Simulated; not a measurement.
# KZnF3 (001), KF faces on Ag(100): work function and capacitance, part 3 of 4

Aim: how a film of KZnF3 (001), KF faces changes the work function of Ag(100), and how thick it looks to a field.

Plane-wave DFT, PBE-D3(BJ), built-in PAW.

So far, work function, upper face (eV): step 2 (the bare metal) 4.24; step 3 (15 atoms, units 1) 3.05.

## Step 6: Film on the metal, relaxed, 20 atoms, units 2

System of this step: 2 units of KZnF3 (001), KF faces on Ag(100). The cell holds 20 atoms: 8 Ag, 3 K, 7 F and 2 Zn. Cell: a = 4.050 Å, b = 4.050 Å, c = 35.937 Å, α = 90.0°, β = 90.0°, γ = 90.0°. Regions: metal, 8 atoms (8 Ag); film, 12 atoms (3 K, 7 F and 2 Zn). Vacuum lies along c.

The next thickness, treated alike, to see whether the work function has settled and what the added layers screen.

Contents of input.yaml:

```yaml
crystal:
  lattice:
    - [4.05, 0.0, 0.0]
    - [0.0, 4.05, 0.0]
    - [0.0, 0.0, 35.9374263866]
  atoms:
    - { symbol: Ag, position: [0.0, 0.5, 0.2504352956] }
    - { symbol: Ag, position: [0.5, 0.0, 0.2504352956] }
    - { symbol: Ag, position: [0.0, 0.0, 0.3077889332] }
    - { symbol: Ag, position: [0.5, 0.5, 0.3077889332] }
    - { symbol: Ag, position: [0.0, 0.5, 0.3651425708] }
    - { symbol: Ag, position: [0.5, 0.0, 0.3651425708] }
    - { symbol: Ag, position: [0.0, 0.0, 0.4224962084] }
    - { symbol: Ag, position: [0.5, 0.5, 0.4224962084] }
    - { symbol: K, position: [0.0, 0.0, 0.5241729384] }
    - { symbol: F, position: [0.5, 0.5, 0.5241729384] }
    - { symbol: Zn, position: [0.5, 0.5, 0.5805208799] }
    - { symbol: F, position: [0.0, 0.5, 0.5805208799] }
    - { symbol: F, position: [0.5, 0.0, 0.5805208799] }
    - { symbol: K, position: [0.0, 0.0, 0.6368688214] }
    - { symbol: F, position: [0.5, 0.5, 0.6368688214] }
    - { symbol: Zn, position: [0.5, 0.5, 0.6932167629] }
    - { symbol: F, position: [0.0, 0.5, 0.6932167629] }
    - { symbol: F, position: [0.5, 0.0, 0.6932167629] }
    - { symbol: K, position: [0.0, 0.0, 0.7495647044] }
    - { symbol: F, position: [0.5, 0.5, 0.7495647044] }
kpoints:
  mp_grid: { grid: [8, 8, 1] }
hamiltonian:
  xc: pbe
  dispersion: d3bj
scf:
  occupations: { method: fermi_dirac, width: 0.1 }
  convergence: { dr2_threshold: 1.0e-09 }
efield:
  axis: 3
  dipole_correction: true
  ramp_position: 0.97
  ramp_width: 0.06
relax:
  f_tol: 0.01
  max_steps: 90
  constraints: [{ sites: [0, 1, 2, 3] }]
output:
  dos: { projected: true, e_range: [-8, 6] }
  bader: true
  write_potential: true
  write_density: true
  volumetric_format: npy
  elf: true
```

On the command line:

```sh
dft run input.yaml --threads 4 --pin off --max-ram 12288MiB --backend cpu --events-out ev --progress --plain --runs-dir out
```

Numbers of over 12 decimals in the logs are rounded to 6 here.

What it wrote:

```text
[...]
Crystal: 20 atoms, lattice volume = 589.464 Å³
Basis set: ecut = 420 eV, 11561 PW (Γ), exchange–correlation on 60×60×486 points (8 copies of the dense FFT grid, shifted against one another)
Bands: 152, of which v1, the nominal top of the filled ones, is band 126 counted from 1 (125 counted from 0)
Symmetry: 8 space group operations
[...]
k-points: 15 of 64
[...]
SCF iter   1: F=—  HF=-77649.018610 eV  |F-HF|=—  |Δ(HF+E_count)|=         —  Δρ=1.33e-3  dr2=1.70e-1  ethr=1.77e-3  p=0.103 e·Å  D=3.17e-2 V/Å  ΔV_dip=-1.14 eV  dr2_dipole=9.44e-3  V_vac-E_F(+/−)=3.00/4.14 eV  ⟨swp⟩=6.1  Hψ=8909  notcnv=0  defer=129
[...]
SCF iter  12: F=-77649.010350 eV  HF=-77649.010350 eV  |F-HF|=1.60e-10  |Δ(HF+E_count)|=   9.15e-9  Δρ=1.96e-7  dr2=2.07e-10  ethr=1.00e-12  p=0.034 e·Å  D=1.05e-2 V/Å  ΔV_dip=-0.38 eV  dr2_dipole=1.43e-11  V_vac-E_F(+/−)=3.86/4.23 eV  ⟨swp⟩=14.6  Hψ=15460  notcnv=0
SCF 1 converged in 12 iterations: F = -77649.010350 eV  dr2 = 2.07e-10
[...]
relax step   1: F+E_penalty+E_count = -77649.01035001 eV  Δ(F+E_penalty+E_count) = +0.000e0 eV  max|allowed force component| = 4.714e-1 eV/Å  Δτ_max = 0.0000 Å  (12 SCF iters, accepted)
[...]
SCF iter  12: F=-77649.054027 eV  HF=-77649.054027 eV  |F-HF|=2.76e-10  |Δ(HF+E_count)|=  4.51e-10  Δρ=1.57e-7  dr2=1.34e-10  ethr=1.00e-12  p=0.008 e·Å  D=2.33e-3 V/Å  ΔV_dip=-0.08 eV  dr2_dipole=4.24e-13  V_vac-E_F(+/−)=4.15/4.24 eV  ⟨swp⟩=14.6  Hψ=15066  notcnv=0
SCF 2 converged in 12 iterations: F = -77649.054027 eV  dr2 = 1.34e-10
relax step   2: F+E_penalty+E_count = -77649.05402683 eV  Δ(F+E_penalty+E_count) = -4.368e-2 eV  max|allowed force component| = 3.663e-1 eV/Å  Δτ_max = 0.1949 Å  (12 SCF iters, accepted)
SCF iter   1: F=—  HF=-77649.211879 eV  |F-HF|=—  |Δ(HF+E_count)|=         —  Δρ=1.04e-2  dr2=3.52e-1  ethr=1.53e-3  p=0.008 e·Å  D=2.33e-3 V/Å  ΔV_dip=-0.08 eV  dr2_dipole=1.28e-3  V_vac-E_F(+/−)=4.17/4.25 eV  ⟨swp⟩=5.0  Hψ=6644  notcnv=0  defer=181
[...]
SCF iter  12: F=-77649.109375 eV  HF=-77649.109375 eV  |F-HF|=3.06e-10  |Δ(HF+E_count)|=   1.19e-9  Δρ=2.33e-7  dr2=2.39e-10  ethr=1.00e-12  p=0.028 e·Å  D=8.56e-3 V/Å  ΔV_dip=-0.31 eV  dr2_dipole=2.47e-12  V_vac-E_F(+/−)=3.93/4.24 eV  ⟨swp⟩=12.9  Hψ=14110  notcnv=0
SCF 3 converged in 12 iterations: F = -77649.109375 eV  dr2 = 2.39e-10
relax step   3: F+E_penalty+E_count = -77649.10937515 eV  Δ(F+E_penalty+E_count) = -5.535e-2 eV  max|allowed force component| = 1.996e-1 eV/Å  Δτ_max = 0.1959 Å  (12 SCF iters, accepted)
[...]
relax step   4: F+E_penalty+E_count = -77649.14575211 eV  Δ(F+E_penalty+E_count) = -3.638e-2 eV  max|allowed force component| = 5.830e-2 eV/Å  Δτ_max = 0.1952 Å  (12 SCF iters, accepted)
[...]
relax step   5: F+E_penalty+E_count = -77649.16793982 eV  Δ(F+E_penalty+E_count) = -2.219e-2 eV  max|allowed force component| = 6.901e-2 eV/Å  Δτ_max = 0.1951 Å  (12 SCF iters, accepted)
[...]
relax step   6: F+E_penalty+E_count = -77649.17667801 eV  Δ(F+E_penalty+E_count) = -8.738e-3 eV  max|allowed force component| = 1.104e-1 eV/Å  Δτ_max = 0.1963 Å  (12 SCF iters, accepted)
[...]
relax step   7: F+E_penalty+E_count = -77649.18066410 eV  Δ(F+E_penalty+E_count) = -3.986e-3 eV  max|allowed force component| = 5.867e-2 eV/Å  Δτ_max = 0.0313 Å  (10 SCF iters, accepted)
[...]
relax step   8: F+E_penalty+E_count = -77649.18202896 eV  Δ(F+E_penalty+E_count) = -1.365e-3 eV  max|allowed force component| = 3.253e-3 eV/Å  Δτ_max = 0.0251 Å  (10 SCF iters, accepted)
SCF iter   1: F=—  HF=-77649.183138 eV  |F-HF|=—  |Δ(HF+E_count)|=         —  Δρ=1.75e-3  dr2=8.37e-3  ethr=3.50e-5  p=0.102 e·Å  D=3.12e-2 V/Å  ΔV_dip=-1.12 eV  dr2_dipole=6.74e-6  V_vac-E_F(+/−)=3.10/4.22 eV  ⟨swp⟩=3.3  Hψ=4970  notcnv=0  defer=209
[...]
SCF iter  10: F=-77649.182172 eV  HF=-77649.182172 eV  |F-HF|=2.62e-10  |Δ(HF+E_count)|=  2.47e-10  Δρ=1.58e-7  dr2=2.20e-10  ethr=1.00e-12  p=0.104 e·Å  D=3.18e-2 V/Å  ΔV_dip=-1.14 eV  dr2_dipole=5.02e-11  V_vac-E_F(+/−)=3.07/4.22 eV  ⟨swp⟩=12.3  Hψ=13653  notcnv=0
SCF 9 converged in 10 iterations: F = -77649.182172 eV  dr2 = 2.20e-10
relax step   9: F+E_penalty+E_count = -77649.18217203 eV  Δ(F+E_penalty+E_count) = -1.431e-4 eV  max|allowed force component| = 3.324e-3 eV/Å  Δτ_max = 0.0246 Å  (10 SCF iters, accepted)
[...]
SCF converged after 10 iterations
Free energy (F): -77649.182172 eV
[...]
Internal energy: -77649.082722 eV  (E = F + TS)
E sigma→0 (E₀):  -77649.132447 eV
Entropy (-TS):   -0.099450 eV (-4.973 meV/atom)
Fermi energy:    4.076353 eV
Dipole field:    D = 0.031831 V/Å  (p = 0.103693 e·Å, saw-weighted, corrected)
Work function:   Φ+ = 3.0734 eV   Φ− = 4.2171 eV
[...]
--- Forces (eV/Å), atoms counted from 1 ---
  atom   1  Ag     0.00000000    -0.00000000     0.03562331
  atom   2  Ag     0.00000000    -0.00000000     0.03562331
  atom   3  Ag    -0.00000000    -0.00000000    -0.04143646
  atom   4  Ag    -0.00000000    -0.00000000    -0.02971979
  atom   5  Ag     0.00000000    -0.00000000    -0.00295941
  atom   6  Ag    -0.00000000    -0.00000000    -0.00295941
  atom   7  Ag     0.00000000     0.00000000     0.00332391
  atom   8  Ag     0.00000000    -0.00000000     0.00306507
  atom   9  K      0.00000000     0.00000000     0.00040181
  atom  10  F     -0.00000000    -0.00000000    -0.00127708
  atom  11  Zn    -0.00000000     0.00000000    -0.00223467
  atom  12  F      0.00000000    -0.00000000     0.00091624
  atom  13  F      0.00000000     0.00000000     0.00091624
  atom  14  K      0.00000000     0.00000000     0.00057441
  atom  15  F      0.00000000     0.00000000     0.00002739
  atom  16  Zn     0.00000000     0.00000000     0.00235163
  atom  17  F     -0.00000000    -0.00000000    -0.00091727
  atom  18  F     -0.00000000     0.00000000    -0.00091727
  atom  19  K      0.00000000    -0.00000000     0.00051408
  atom  20  F     -0.00000000     0.00000000    -0.00092138
  max |Σ_I F_I| component: 5.35e-6 eV/Å
--- Band table (eV; the first three rows and the last of 15) ---
  k-point 0: bands = [... 122 lower, 1.4471, 1.5224, 1.6018, 3.8580, 5.3177, 5.9723, 6.5458, 6.5458, ... 22 higher]
  k-point 1: bands = [... 122 lower, 1.3850, 1.4514, 1.7941, 4.0927, 5.5163, 5.6423, 6.2071, 6.8264, ... 22 higher]
  k-point 2: bands = [... 122 lower, 1.2098, 1.2116, 2.3967, 3.7508, 4.7093, 5.3294, 6.4682, 6.8156, ... 22 higher]
  k-point 14: bands = [... 122 lower, 3.5396, 3.6666, 3.6666, 3.7497, 4.1601, 4.1601, 4.2230, 4.2360, ... 22 higher]
--- Relaxed structure (9 steps of the walk, 9 accepted, 0 SCFs on fresh bases) ---
  F+E_penalty+E_count = -77649.18217203 eV   max|allowed force component| = 3.324e-3 eV/Å
  atoms:
    - { symbol: Ag, position: [0.0, 0.5, 0.250435] }
    - { symbol: Ag, position: [0.5, 0.0, 0.250435] }
    - { symbol: Ag, position: [0.0, 0.0, 0.307789] }
    - { symbol: Ag, position: [0.5, 0.5, 0.307789] }
    - { symbol: Ag, position: [3.598419175086251e-19, 0.5, 0.365351] }
    - { symbol: Ag, position: [0.5, 0, 0.365351] }
    - { symbol: Ag, position: [-4.662320534406243e-18, 0.0, 0.419792] }
    - { symbol: Ag, position: [0.5, 0.5, 0.424917] }
    - { symbol: K, position: [-2.7316591611033773e-17, 0.0, 0.508328] }
    - { symbol: F, position: [0.5, 0.5, 0.503105] }
    - { symbol: Zn, position: [0.5, 0.5, 0.560033] }
    - { symbol: F, position: [-3.3125290481128163e-17, 0.5, 0.561307] }
    - { symbol: F, position: [0.5, 0, 0.561307] }
    - { symbol: K, position: [-3.2390370220926526e-17, 0, 0.618081] }
    - { symbol: F, position: [0.5, 0.5, 0.618108] }
    - { symbol: Zn, position: [0.5, 0.5, 0.676211] }
    - { symbol: F, position: [-3.1207876105254063e-17, 0.5, 0.675115] }
    - { symbol: F, position: [0.5, 0, 0.675115] }
    - { symbol: K, position: [-3.5734769286778253e-17, 0, 0.728837] }
    - { symbol: F, position: [0.5, 0.5, 0.733076] }
--- Bader charges: 20 sites ---
  site symbol  charge [e]  shift [e]
     0     Ag     -0.0214     0.0000
     1     Ag     -0.0214     0.0000
     2     Ag      0.0188     0.0000
     3     Ag      0.0228     0.0000
     4     Ag      0.0200     0.0000
     5     Ag      0.0200     0.0000
     6     Ag     -0.0738     0.0000
     7     Ag      0.0501     0.0000
     8      K      0.8600     0.0000
     9      F     -0.8081     0.0015
    10     Zn      1.4493     0.0088
    11      F     -0.7822     0.0031
    12      F     -0.7822     0.0031
    13      K      0.8843     0.0000
    14      F     -0.7881     0.0020
    15     Zn      1.4489     0.0088
    16      F     -0.7833     0.0031
    17      F     -0.7833     0.0031
    18      K      0.8890     0.0000
    19      F     -0.8193     0.0015
  estimated error of the sums over rays = 3.5e-4 e
```

The job ended after 9.2 min (4 threads of Arm Neoverse V1, shared host; peak memory 2.8 GiB; 37 min of CPU time).

Relaxation path:

| step | energy less that of the first step (eV) | largest force component (eV/Å) |
| --- | --- | --- |
| 1 | 0.0000 | 0.4714 |
| 2 | -0.0437 | 0.3663 |
| 3 | -0.0990 | 0.1996 |
| 4 | -0.1354 | 0.0583 |
| 5 | -0.1576 | 0.0690 |
| 6 | -0.1663 | 0.1104 |
| 7 | -0.1703 | 0.0587 |
| 8 | -0.1717 | 0.0033 |
| 9 | -0.1718 | 0.0033 |

Forces are held to the 8 operations that the run works with; a distortion that breaks them can't arise in this run.

The atoms that moved most (Å):

| atom | dx | dy | dz | length |
| --- | --- | --- | --- | --- |
| F10 | 0.000 | 0.000 | -0.757 | 0.757 |
| K19 | 0.000 | 0.000 | -0.745 | 0.745 |
| Zn11 | 0.000 | 0.000 | -0.736 | 0.736 |
| F13 | 0.000 | 0.000 | -0.691 | 0.691 |
| F12 | 0.000 | 0.000 | -0.691 | 0.691 |
| K14 | 0.000 | 0.000 | -0.675 | 0.675 |
| F15 | 0.000 | 0.000 | -0.674 | 0.674 |
| F17 | 0.000 | 0.000 | -0.651 | 0.651 |

This step gave:

```yaml
energy_at_zero_smearing: -77649.1324 eV
work_function_upper_face: 3.073 eV
dipole_along_the_normal: 0.1037 e·Å
step_between_the_vacuum_levels: -1.144 eV
```

The density of states has structure finer than the step of the table below, so its rows give means over 0.5 eV, whole bins alone (the curve runs from -8 to 2 eV). Peaks (eV: height): -6.07: 44.7, -5.93: 54.6, -4.39: 58.4, -4.32: 72.0, -4.11: 95.4, -3.61: 72.3, -3.05: 44.6.

The density of states by energy, zero at the Fermi level; means over each step:

energy (eV), density of states (states/eV a cell) and a bar:
```
     -7.5        4.8 ##
     -7.0        7.7 ####
     -6.5       15.2 ########
     -6.0       36.4 ######################
     -5.5       25.3 ###############
     -5.0       27.7 ################
     -4.5       43.6 ##########################
     -4.0       50.2 ##############################
     -3.5       46.8 ############################
     -3.0       26.0 ###############
     -2.5        6.9 ###
     -2.0        1.5 
     -1.5        2.5 #
     -1.0        1.7 
     -0.5        1.8 
      0.0        3.0 #
      0.5        2.3 
      1.0        1.6 
      1.5        3.5 #
```

Projected DOS per atom over height of the atomic layer and energy from the Fermi level. Layers: Ag2 Ag2 Ag2 Ag2 KF ZnF2 KF ZnF2 KF from below.

Ten even steps from '_' (0.00 states/eV) to '@' (4.28 states/eV), each cell a mean:
```
__________________
__________________
__________________
__________________
__________________
__________________
__________________
__________________
__________________
__________________
--------__..__..__
@@%%##%%....__....
@@++**@@##..::..%%
@@++++@@::##**##..
**######__++__==__
++**++++__..__..__
++##****__________
::%%%%::..++__**..
__....____++__++__
__________::..::__
__________..__..__
__________..__..__
```
Columns: height of the atomic layer (Å) from 9 to 26.3 (not evenly spaced); rows upwards: energy from the Fermi level (eV) from -7.95 to 1.95.

Valence density in the ca plane at fractional y = 0.500, with atoms of Ag and F and Zn within 0.2 Å of it. It is the smooth field of the valence electrons, not physical close to the nuclei.

Ten steps, logarithmic in the rise over the least value, from '0' (0 e/Å³) to '9' (29 e/Å³), each cell a mean:
```
78741000013687520000000000000136752000000367
56521000012455310000000000000023421000000134
22211122111122111222100001110011210001100012
00011356421000012565310013431124421124321134
00012688631000014787520136752148842257631269
00013688731000014788620136763259952257742379
00012577521000013676410024542136631145531246
11111244211111111343200001211012210012210122
34311111111343211111000000000012210000000122
67631000012677420000000000000135531000000245
88751000014788621000000000000147752000001368
```
Columns run along c (16.0 Å, from fractional 0.24 to 0.69 of the cell), rows up along a (4.0 Å). Atoms in or near the plane, at fractional coordinates: Ag at (0.25, 0.00), Ag at (0.31, 0.50), Ag at (0.37, 0.00), Ag at (0.42, 0.50), F at (0.50, 0.50), Zn at (0.56, 0.50), F at (0.56, 0.00), F at (0.62, 0.50), Zn at (0.68, 0.50), F at (0.68, 0.00).

Electrostatic potential energy in the ca plane at fractional y = 0.500, with atoms of Ag and F and Zn within 0.2 Å of it. With pseudopotentials it is smooth inside the atoms' cores, unlike the true potential.

Ten even steps from '0' (-39 eV) to '9' (9 eV), each cell a mean:
```
99999982018999999940169999999999999999999999
99999997579999999986699999999999999999999999
99999988789999999987789999999999999999999999
98669964347996689853358976799999999999999999
93016841015861038620037820289999999999999999
92005830014850028620027710179999999999999999
96238852126873269731148852499999999999999999
99999986568999999875579999999999999999999999
99999998889999999988899999999999999999999999
99999994249999999962389999999999999999999999
99999971017999999920059999999999999999999999
```
Columns run along c (16.0 Å, from fractional 0.48 to 0.93 of the cell; values clipped at the 3rd and 97th percentile), rows up along a (4.0 Å). Atoms in or near the plane, at fractional coordinates: F at (0.50, 0.50), Zn at (0.56, 0.50), F at (0.56, 0.00), F at (0.62, 0.50), Zn at (0.68, 0.50), F at (0.68, 0.00), F at (0.73, 0.50).

ELF in the ca plane at fractional y = 0.500, with atoms of Ag and F and Zn within 0.2 Å of it. It is the smooth field of the valence electrons, not physical close to the nuclei.

Values, 6 rows by 16 columns, each cell a mean:
```
0.04 0.05 0.60 0.68 0.10 0.04 0.55 0.70 0.15 0.06 0.02 0.00 0.00 0.00 0.00 0.00
0.43 0.37 0.13 0.16 0.28 0.44 0.12 0.17 0.22 0.57 0.20 0.02 0.00 0.00 0.00 0.00
0.69 0.64 0.07 0.06 0.55 0.70 0.11 0.04 0.47 0.73 0.38 0.03 0.00 0.00 0.00 0.00
0.67 0.63 0.08 0.07 0.52 0.70 0.11 0.06 0.44 0.76 0.35 0.03 0.00 0.00 0.00 0.00
0.28 0.23 0.23 0.29 0.16 0.26 0.20 0.31 0.14 0.39 0.14 0.01 0.00 0.00 0.00 0.00
0.01 0.05 0.67 0.71 0.14 0.03 0.63 0.71 0.20 0.02 0.01 0.00 0.00 0.00 0.00 0.00
```
Columns run along c (16.0 Å, from fractional 0.48 to 0.93 of the cell), rows up along a (4.0 Å). Atoms in or near the plane, at fractional coordinates: F at (0.50, 0.50), Zn at (0.56, 0.50), F at (0.56, 0.00), F at (0.62, 0.50), Zn at (0.68, 0.50), F at (0.68, 0.00), F at (0.73, 0.50).

The relaxation took 9 steps and lowered the energy by 0.17 eV; the largest force on the free atoms ends at 0.0033 eV/Å.

The work function is now 3.07 eV, -1.16 eV from the bare metal.

## Step 7: Single point, 20 atoms, units 2, field 0.1 V/Å

Contents of input.yaml:

```yaml
crystal:
  lattice:
    - [4.05, 0.0, 0.0]
    - [0.0, 4.05, 0.0]
    - [0.0, 0.0, 35.9374263866]
  atoms:
    - { symbol: Ag, position: [0.0, 0.5, 0.2504352956] }
    - { symbol: Ag, position: [0.5, 0.0, 0.2504352956] }
    - { symbol: Ag, position: [0.0, 0.0, 0.3077889332] }
    - { symbol: Ag, position: [0.5, 0.5, 0.3077889332] }
    - { symbol: Ag, position: [0.0, 0.5, 0.3653512944] }
    - { symbol: Ag, position: [0.5, 0.0, 0.3653512944] }
    - { symbol: Ag, position: [0.0, 0.0, 0.4197918646] }
    - { symbol: Ag, position: [0.5, 0.5, 0.4249170463] }
    - { symbol: K, position: [0.0, 0.0, 0.5083281559] }
    - { symbol: F, position: [0.5, 0.5, 0.5031053007] }
    - { symbol: Zn, position: [0.5, 0.5, 0.5600329873] }
    - { symbol: F, position: [0.0, 0.5, 0.5613068055] }
    - { symbol: F, position: [0.5, 0.0, 0.5613068055] }
    - { symbol: K, position: [0.0, 0.0, 0.618081032] }
    - { symbol: F, position: [0.5, 0.5, 0.6181078491] }
    - { symbol: Zn, position: [0.5, 0.5, 0.6762107982] }
    - { symbol: F, position: [0.0, 0.5, 0.6751148702] }
    - { symbol: F, position: [0.5, 0.0, 0.6751148702] }
    - { symbol: K, position: [0.0, 0.0, 0.7288370216] }
    - { symbol: F, position: [0.5, 0.5, 0.7330758995] }
kpoints:
  mp_grid: { grid: [8, 8, 1] }
hamiltonian:
  xc: pbe
  dispersion: d3bj
scf:
  occupations: { method: fermi_dirac, width: 0.1 }
  convergence: { dr2_threshold: 1.0e-10 }
efield:
  axis: 3
  dipole_correction: true
  ramp_position: 0.97
  ramp_width: 0.06
  amplitude: 0.1
output:
  write_potential: true
  write_density: true
  volumetric_format: npy
```

What it wrote:

```text
[...]
Crystal: 20 atoms, lattice volume = 589.464 Å³
Basis set: ecut = 420 eV, 11561 PW (Γ)
Bands: 152, of which v1, the nominal top of the filled ones, is band 126 counted from 1 (125 counted from 0)
Symmetry: 8 space group operations
[...]
k-points: 15 of 64
[...]
k-point 0: bands = [... 122 lower, 1.2477, 1.3167, 1.3916, 3.6472, 5.1187, 6.1136, 6.3380, 6.3380, ... 22 higher]
  k-point 1: bands = [... 122 lower, 1.1789, 1.2416, 1.5916, 3.8817, 5.3084, 5.4416, 6.3645, 6.7290, ... 22 higher]
  k-point 2: bands = [... 122 lower, 1.0020, 1.2051, 2.1918, 3.5429, 4.4975, 5.1214, 6.2620, 7.0086, ... 22 higher]
  k-point 14: bands = [... 122 lower, 3.3322, 3.4575, 3.4575, 3.5423, 3.9572, 3.9572, 4.0105, 4.0235, ... 22 higher]
[key lines of the parts left out:]
SCF converged after 17 iterations
Free energy (F): -77649.199675 eV
Fermi energy:    3.867997 eV
Dipole field:    D = 0.074562 V/Å  (p = 0.242893 e·Å, saw-weighted, corrected)
```

Elapsed: 97 s, on 4 threads; peak memory 2.7 GiB.

The dipole is 0.243 e·Å.

## Step 8: Atoms held, 20 atoms, units 2, field -0.1 V/Å

input.yaml: that of step 7 with these lines changed.

```diff
@@ -39,3 +39,3 @@
   ramp_width: 0.06
-  amplitude: 0.1
+  amplitude: -0.1
 output:
```

What it wrote:

```text
[...]
Crystal: 20 atoms, lattice volume = 589.464 Å³
Basis set: ecut = 420 eV, 11561 PW (Γ)
Bands: 152, of which v1, the nominal top of the filled ones, is band 126 counted from 1 (125 counted from 0)
Symmetry: 8 space group operations
[...]
k-points: 15 of 64
[...]
k-point 0: bands = [... 122 lower, 1.6466, 1.7267, 1.8108, 4.0665, 5.4993, 5.7639, 6.4079, 6.7524, ... 22 higher]
  k-point 1: bands = [... 122 lower, 1.5898, 1.6600, 1.9963, 4.3016, 5.7228, 5.8161, 5.9792, 6.6016, ... 22 higher]
  k-point 2: bands = [... 122 lower, 1.3759, 1.4164, 2.6009, 3.9575, 4.9191, 5.5361, 6.4791, 6.6797, ... 22 higher]
  k-point 14: bands = [... 122 lower, 3.7456, 3.8743, 3.8743, 3.9557, 4.3618, 4.3618, 4.4345, 4.4474, ... 22 higher]
[key lines of the parts left out:]
SCF converged after 20 iterations
Free energy (F): -77649.178940 eV
Fermi energy:    4.283312 eV
Dipole field:    D = -0.010885 V/Å  (p = -0.035460 e·Å, saw-weighted, corrected)
```

The job ended after 1.8 min (4 threads; peak memory 2.7 GiB).

The dipole is -0.0355 e·Å.

[end of part 3 of 4]

[Logs are printed without paths, hosts, clocks, repeated set-up lines and the standing remarks that a program may print on its own settings, such as how far it seeks lower states.]

[Hosts, paths, dates, database ids (printed as entryN), source tags and the programs' standing remarks are cut or masked in the printed files.]

[Maps of the electrostatic potential energy from the program leave out the sawtooth potential of an applied field or a dipole correction, so their vacuum need not be flat; planar profiles and work functions include it.]
